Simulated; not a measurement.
# Cu(111) with 4 layers of random Cu-Os, 2x2: scattering by chemical disorder

How strongly does chemical disorder scatter in Cu(111) with 4 layers of random Cu-Os, 2x2?

Program: an electronic-structure code. Level of theory: plane-wave DFT, PBE, PAW files; ballistic transport by layer matching (Landauer), zero bias; PAW set soft_1. Results are calculated unless marked as measured.

Most raw output is cut from this account.

## 1. Starting point

The cell holds 40 atoms: 32 Cu and 8 Os. Cell: a = 5.112 Å, b = 5.112 Å, c = 20.923 Å, α = 93.5°, β = 86.5°, γ = 120.0°. It derives from Cu. Regions: lead, 24 atoms (24 Cu); scattering region, 16 atoms (8 Os and 8 Cu). The structure is stacked along c, and the current runs across the ab planes.

## 2. With 4 alloy layers

In 4 layers a share of 0.5 of the sites is given to Os at random. The layers about the cell's end stay perfect and serve as the lead. Disorder leaves little or no symmetry, which makes such runs dear. Energies from -0.05 to 0.05 eV in steps of 0.05 eV are too few for the program's thermal sum, so it prints no conductance; for a metal the transmission near the Fermi level serves, at a fraction of the cost.

input.yaml reads:

```yaml
crystal:
  lattice:
    - [5.1123254594, 0.0, 0.0]
    - [-2.5561627297, 4.4274037203, 0.0]
    - [1.2780813649, -0.73790062, 20.8709812911]
  atoms:
    - { symbol: Cu, position: [0.9916666667, 0.0083333333, 0.05] }
    - { symbol: Cu, position: [0.9916666667, 0.5083333333, 0.05] }
    - { symbol: Cu, position: [0.4916666667, 0.0083333333, 0.05] }
    - { symbol: Cu, position: [0.4916666667, 0.5083333333, 0.05] }
    - { symbol: Cu, position: [0.1416666667, 0.3583333333, 0.15] }
    - { symbol: Cu, position: [0.1416666667, 0.8583333333, 0.15] }
    - { symbol: Cu, position: [0.6416666667, 0.3583333333, 0.15] }
    - { symbol: Cu, position: [0.6416666667, 0.8583333333, 0.15] }
[... 28 atom lines left out ...]
    - { symbol: Cu, position: [0.8416666667, 0.1583333333, 0.95] }
    - { symbol: Cu, position: [0.8416666667, 0.6583333333, 0.95] }
    - { symbol: Cu, position: [0.3416666667, 0.1583333333, 0.95] }
    - { symbol: Cu, position: [0.3416666667, 0.6583333333, 0.95] }
kpoints:
  mp_grid: { grid: [5, 5, 1] }
hamiltonian:
  xc: pbe
  pseudopotentials: { kind: paw, paw: { folder: soft_1 } }
scf:
  occupations: { method: fermi_dirac, width: 0.1 }
output:
  transmission:
    leads: [[0, 4]]
    kmesh: [10, 10]
    e_range: [-0.05, 0.05]
    de: 0.05
  write_potential: true
  write_density: true
  volumetric_format: npy
```

Launch:

```console
dft run input.yaml --threads 4 --pin off --max-ram 15360MiB --backend cpu --events-out ev --progress --plain --runs-dir out
```

Wall time 8.4 min (4 threads of Arm Neoverse V1, shared host); peak memory 4.8 GiB.

This step gave:

- free energy: -303084.2114 eV
- energy at zero smearing: -303083.8614 eV
- Fermi energy: 19.44 eV
- cell area: 22.63 Å²
- transmission per spin nearest the Fermi level: 1.153
- open channels per spin nearest the Fermi level: 3.21
- step of the lead's potential: 35.8 meV

Per spin. Transmission, zone mean against energy, zero at the Fermi level:

```tsv
energy (eV)	transmission, zone mean
-0.0500	1.15
0.0000	1.15
0.0500	1.14
```

Per spin. The open channels, zone mean, lead stays at 3.21 for energy from -0.05 to 0.05 eV.

Transmission over k1 and k2. At 0.0000 eV from the Fermi level.

Ten even steps from '_' (0.44) to '@' (1.63):
```
****%%::==##**++--::
++++####**%%::@@##--
##==__++##@@==##%%##
**..--++--##%%--====
**%%****##**##****%%
**====--%%##--++--..
####%%##==@@##++__==
++--##@@::%%**####++
**::--++**##==::%%**
++**++@@######@@++**
```
Columns: k1 (b1) from -0.5 to 0.4; rows upwards: k2 (b2) from -0.5 to 0.4.

Open channels over k1 and k2. At 0.0000 eV from the Fermi level.

Values, 10 rows by 10 columns:
```
3.00 4.00 3.00 3.00 3.00 4.00 3.00 3.00 3.00 3.00
3.00 3.00 4.00 3.00 3.00 4.00 3.00 3.00 3.00 3.00
3.00 3.00 3.00 4.00 3.00 4.00 3.00 3.00 3.00 3.00
3.00 3.00 3.00 3.00 3.00 3.00 3.00 3.00 3.00 3.00
4.00 4.00 4.00 4.00 3.00 3.00 3.00 4.00 4.00 4.00
3.00 3.00 3.00 3.00 3.00 3.00 3.00 3.00 3.00 3.00
3.00 3.00 3.00 3.00 3.00 4.00 3.00 4.00 3.00 3.00
3.00 3.00 3.00 3.00 3.00 4.00 3.00 3.00 4.00 3.00
3.00 3.00 3.00 3.00 3.00 4.00 3.00 3.00 3.00 4.00
4.00 3.00 3.00 3.00 3.00 4.00 3.00 3.00 3.00 3.00
```
Columns: k1 (b1) from -0.5 to 0.4; rows upwards: k2 (b2) from -0.5 to 0.4.

Over the solved energies the transmission per spin lies between 1.14 and 1.15, out of 3.21 channels of the lead on average (up to 3.21). The log calls the step of a lead's potential too much.

## 3. With 8 alloy layers

In 8 layers a share of 0.5 of the sites is given to Os at random. A fresh draw is used; the growth of the resistance with length is what counts.

System of this step: Cu(111) with 8 layers of random Cu-Os, 2x2. The cell holds 56 atoms: 40 Cu and 16 Os. Cell: a = 5.112 Å, b = 5.112 Å, c = 29.257 Å, α = 87.5°, β = 92.5°, γ = 120.0°. It derives from Cu. Regions: lead, 24 atoms (24 Cu); scattering region, 32 atoms (16 Cu and 16 Os). The structure is stacked along c, and the current runs across the ab planes.

input.yaml reads:

```yaml
crystal:
  lattice:
    - [5.1123254594, 0.0, 0.0]
    - [-2.5561627297, 4.4274037203, 0.0]
    - [-1.2780813649, 0.73790062, 29.2193738075]
  atoms:
    - { symbol: Cu, position: [0.005952381, 0.994047619, 0.0357142857] }
    - { symbol: Cu, position: [0.005952381, 0.494047619, 0.0357142857] }
    - { symbol: Cu, position: [0.505952381, 0.994047619, 0.0357142857] }
    - { symbol: Cu, position: [0.505952381, 0.494047619, 0.0357142857] }
    - { symbol: Cu, position: [0.1845238095, 0.3154761905, 0.1071428571] }
    - { symbol: Cu, position: [0.1845238095, 0.8154761905, 0.1071428571] }
    - { symbol: Cu, position: [0.6845238095, 0.3154761905, 0.1071428571] }
    - { symbol: Cu, position: [0.6845238095, 0.8154761905, 0.1071428571] }
[... 44 atom lines left out ...]
    - { symbol: Cu, position: [0.3273809524, 0.1726190476, 0.9642857143] }
    - { symbol: Cu, position: [0.3273809524, 0.6726190476, 0.9642857143] }
    - { symbol: Cu, position: [0.8273809524, 0.1726190476, 0.9642857143] }
    - { symbol: Cu, position: [0.8273809524, 0.6726190476, 0.9642857143] }
kpoints:
  mp_grid: { grid: [5, 5, 1] }
hamiltonian:
  xc: pbe
  pseudopotentials: { kind: paw, paw: { folder: soft_1 } }
scf:
  occupations: { method: fermi_dirac, width: 0.1 }
output:
  transmission:
    leads: [[0, 4]]
    kmesh: [10, 10]
    e_range: [-0.05, 0.05]
    de: 0.05
  write_potential: true
  write_density: true
  volumetric_format: npy
```

It took 17 min on 4 threads; peak memory 8.1 GiB.

Numbers from this step:

```yaml
free_energy: -447164.9152 eV
energy_at_zero_smearing: -447164.3748 eV
fermi_energy: 20.75 eV
transmission_per_spin_nearest_the_fermi_level: 0.6992
open_channels_per_spin_nearest_the_fermi_level: 3.17
step_of_the_lead_s_potential: 36.3 meV
```

Per spin. Table of transmission, zone mean by energy, zero at the Fermi level:

```tsv
energy (eV)	transmission, zone mean
-0.0500	0.695
0.0000	0.699
0.0500	0.702
```

Over the solved energies the transmission per spin lies between 0.695 and 0.702, out of 3.20 channels of the lead on average (up to 3.21). The log calls the step of a lead's potential too much.

## 4. With 12 alloy layers

In 12 layers a share of 0.5 of the sites is given to Os at random. A fresh draw is used; the growth of the resistance with length is what counts.

System of this step: Cu(111) with 12 layers of random Cu-Os, 2x2. The cell holds 72 atoms: 48 Cu and 24 Os. Cell: a = 5.112 Å, b = 5.112 Å, c = 37.568 Å, α = 90.0°, β = 90.0°, γ = 120.0°. It derives from Cu. Regions: lead, 24 atoms (24 Cu); scattering region, 48 atoms (24 Os and 24 Cu). The structure is stacked along c, and the current runs across the ab planes.

input.yaml reads:

```yaml
crystal:
  lattice:
    - [5.1123254594, 0.0, 0.0]
    - [-2.5561627297, 4.4274037203, 0.0]
    - [0.0, 0.0, 37.567766324]
  atoms:
    - { symbol: Cu, position: [0.0, 0.0, 0.0277777778] }
    - { symbol: Cu, position: [0.0, 0.5, 0.0277777778] }
    - { symbol: Cu, position: [0.5, 0.0, 0.0277777778] }
    - { symbol: Cu, position: [0.5, 0.5, 0.0277777778] }
    - { symbol: Cu, position: [0.1666666667, 0.3333333333, 0.0833333333] }
    - { symbol: Cu, position: [0.1666666667, 0.8333333333, 0.0833333333] }
    - { symbol: Cu, position: [0.6666666667, 0.3333333333, 0.0833333333] }
    - { symbol: Cu, position: [0.6666666667, 0.8333333333, 0.0833333333] }
[... 60 atom lines left out ...]
    - { symbol: Cu, position: [0.3333333333, 0.1666666667, 0.9722222222] }
    - { symbol: Cu, position: [0.3333333333, 0.6666666667, 0.9722222222] }
    - { symbol: Cu, position: [0.8333333333, 0.1666666667, 0.9722222222] }
    - { symbol: Cu, position: [0.8333333333, 0.6666666667, 0.9722222222] }
kpoints:
  mp_grid: { grid: [5, 5, 1] }
hamiltonian:
  xc: pbe
  pseudopotentials: { kind: paw, paw: { folder: soft_1 } }
scf:
  occupations: { method: fermi_dirac, width: 0.1 }
output:
  transmission:
    leads: [[0, 4]]
    kmesh: [10, 10]
    e_range: [-0.05, 0.05]
    de: 0.05
  write_potential: true
  write_density: true
  volumetric_format: npy
```

Run time: 30 min. Hardware: 4 threads; peak memory 8.4 GiB; 1.9 h of CPU time.

This step gave:

* free energy: -591244.9796 eV
* energy at zero smearing: -591244.2261 eV
* Fermi energy: 21.49 eV
* transmission per spin nearest the Fermi level: 0.6765
* step of the lead's potential: 28.1 meV

Per spin. Transmission, zone mean against energy, zero at the Fermi level:

```tsv
energy (eV)	transmission, zone mean
-0.0500	0.662
0.0000	0.677
0.0500	0.606
```

Over the solved energies the transmission per spin lies between 0.606 and 0.677, out of 3.20 channels of the lead on average (up to 3.21). The log calls the step of a lead's potential too much.

## 5. Resistance against length

This step: plane-wave DFT, PBE, PAW files; ballistic transport by layer matching (Landauer), zero bias; residual resistivity from the slope of the area resistance, atoms on the host's lattice; PAW set soft_1.

This step gave:

| Quantity | Value |
| --- | --- |
| resistivity | 117.3 µΩ cm |
| intercept | 0.8744 fΩ m² |
| scatter about the fit | 0.3068 fΩ m² |

Resistance, by row:

```tsv
run	length (Å)	T	channels N	RA (fΩ m²)
n4	8.348	1.147	3.21	1.637
n8	16.7	0.6988	3.197	3.266
n12	25.05	0.6479	3.197	3.595
```

Area resistance against length of the alloy:

```tsv
length of the alloy (Å)	area resistance (fΩ m²)
8.35	1.64
16.70	3.27
25.05	3.59
```

The area resistance goes from 1.6 to 3.6 fΩ m² between 8.3 and 25.0 Å, a slope of 117 µΩ cm.

By hand from the end points: (3.595 − 1.637) fΩ m² / (25.05 − 8.35) Å = 117 µΩ cm, since 1 fΩ m² per Å is 1000 µΩ cm.

## 6. Outcome

| Quantity | Value |
| --- | --- |
| resistivity from the slope | 117 µΩ cm |
| area resistance over 8.35 Å | 1.64 fΩ m² |
| area resistance over 16.7 Å | 3.27 fΩ m² |
| area resistance over 25.0 Å | 3.59 fΩ m² |

In words: The slope gives 117 µΩ cm. The points scatter by 0.31 fΩ m² about the line, with one random draw a length in a 2x2 cell, so the slope is a rough value. Read with a model of isotropic scattering on a spherical Fermi surface and the lead's 1.1×10¹⁵ S/m², this slope means a mean free path near 5.8 Å (a rough figure, since the alloy's own channel count differs); over these lengths the model's slope is within 3 % of its bulk resistivity, though a free path of a few ångströms strains the picture. The atoms sit on the host's lattice, so scattering by size misfit is left out. With 50 % of Os, whose own structure is another, this is a hypothetical phase. Spin-orbit coupling is left out, which matters for Os. A lead's potential steps by up to 36 meV from period to period, which the log calls too much, so longer leads could move the result.

[Logs are printed without paths, hosts, clocks, repeated set-up lines and the standing remarks that a program may print on its own settings, such as how far it seeks lower states.]

[Hosts, paths, dates, database ids (printed as entryN), source tags and the programs' standing remarks are cut or masked in the printed files.]
